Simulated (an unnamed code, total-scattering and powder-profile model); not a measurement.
# Local structure from G(r)

The sample is crystalline AlZnSi. G(r) = 4πr[ρ(r) − ρ₀] is calculated in real space: each pair gives a Gaussian of variance (Ui + Uj)(1 − δ₂/r² + Qbroad²r²) and weight bi bj/⟨b⟩², damped by exp(−(Qdamp r)²/2) and cut at Qmax. Settings: X-ray weights (bi = Z), Uiso Zn 0.0085, Si 0.0104, Al 0.0119 Å², Qmax 30 Å⁻¹, Qdamp 0.045 Å⁻¹, Qbroad 0.01 Å⁻¹, δ₂ 2 Å², r up to 12.0 Å.

r (Å), G (Å⁻²) and a bar:
```
     0.90      -0.71 ########
     1.05      -0.83 ########
     1.20      -0.94 ########
     1.35      -1.06 ########
     1.50      -1.18 ########
     1.65      -1.30 #######
     1.80      -1.41 #######
     2.10      -1.65 #######
     2.25      -1.69 ######
     2.40      -1.22 #######
     2.55      -0.49 #########
     2.70       1.92 ##############
     2.85       9.29 ##############################
     3.00       6.56 ########################
     3.15      -0.82 ########
     3.30      -2.50 #####
     3.45      -2.64 ####
     3.60      -2.35 #####
     3.75      -1.58 #######
     3.90      -1.78 ######
     4.05      -2.67 ####
     4.35       1.07 ############
     4.50       0.21 ##########
     4.65      -2.48 #####
     4.80      -1.12 ########
     4.95       2.62 ###############
     5.10       6.14 #######################
     5.25       9.52 ##############################
     5.40       3.21 #################
     5.55      -2.22 #####
     5.70      -2.46 #####
     5.85      -2.96 ####
     6.00      -3.79 ##
     6.15      -3.85 ##
     6.30      -3.82 ##
     6.60       0.15 ##########
     6.75       3.14 #################
     6.90       3.45 #################
     7.05       1.46 #############
     7.20       1.87 ##############
     7.35       0.19 ##########
     7.50       0.52 ###########
     7.65       0.62 ###########
     7.80      -0.52 #########
     7.95       2.14 ##############
     8.10       2.44 ###############
     8.25      -1.78 ######
     8.40      -4.74 
     8.55      -3.80 ##
     8.85      -0.52 #########
     9.00      -2.66 ####
     9.15       0.71 ###########
     9.30       4.17 ###################
     9.45       3.56 #################
     9.60       3.82 ##################
     9.75       1.66 #############
     9.90      -0.96 ########
    10.05      -0.35 #########
    10.20       1.24 #############
    10.35       0.03 ##########
    10.50      -1.98 ######
    10.65      -4.36 #
    10.80      -4.75 
    11.10       0.34 ###########
    11.25       0.35 ###########
    11.40       0.29 ###########
    11.55       2.25 ###############
    11.70       1.98 ##############
    11.85       3.14 #################
    12.00       5.65 ######################
```

Q: Which pairs make the first peaks, at what distances and how many?

| maximum (Å) | G (Å⁻²) | heaviest pairs near it |
| --- | --- | --- |
| 2.90 | 10.1 | Zn–Si 2.914 Å, 6 per Zn on average; Zn–Al 2.914 Å, 6 per Zn on average; Zn–Zn 2.845 Å, 2 per Zn on average |
| 3.80 | -1.5 | Si–Al 3.816 Å, 6 per Si on average |

Weights bi bj/⟨b⟩² an atom pair: Zn–Zn 2.49, Zn–Si 1.16, Zn–Al 1.08, Si–Si 0.54, Si–Al 0.50, Al–Al 0.47.

Further pairs under 3.3 Å, not among the heaviest above: Si–Al 2.543 Å, 3 per Si; Si–Si 2.845 Å, 2 per Si; Al–Al 2.845 Å, 2 per Al.

Some elements scatter nearly alike (Si and Al), so their split among the neighbours comes from the model, not from G(r).

Below the shortest distance G follows −4πρ₀r with ρ₀ = 0.0628 Å⁻³, a slope of -0.789 Å⁻³. The cut at Qmax adds ripples of period 2π/Qmax = 0.21 Å.

The structure:

Space group P-6m2 (no. 187), a = 4.4047 Å, c = 2.8445 Å.

| site | atom | x | y | z |
| --- | --- | --- | --- | --- |
| 1a | Zn | 0 | 0 | 0 |
| 1d | Si | 1/3 | 2/3 | 1/2 |
| 1f | Al | 2/3 | 1/3 | 1/2 |

The structure is made up (other elements in a known structure type) and was relaxed with DFT (PBEsol) in that symmetry; it need not be stable.

Run time: 25 s on 4 threads of Arm Neoverse N1, shared host (unnamed code, cell relaxation, PBEsol, AlZnSi, 3 atoms, k-mesh 9×9×7, cutoff 420 eV).

[Logs are printed without paths, hosts, clocks, repeated set-up lines and the standing remarks that a program may print on its own settings, such as how far it seeks lower states.]

[A formula made up here can match a known compound.]
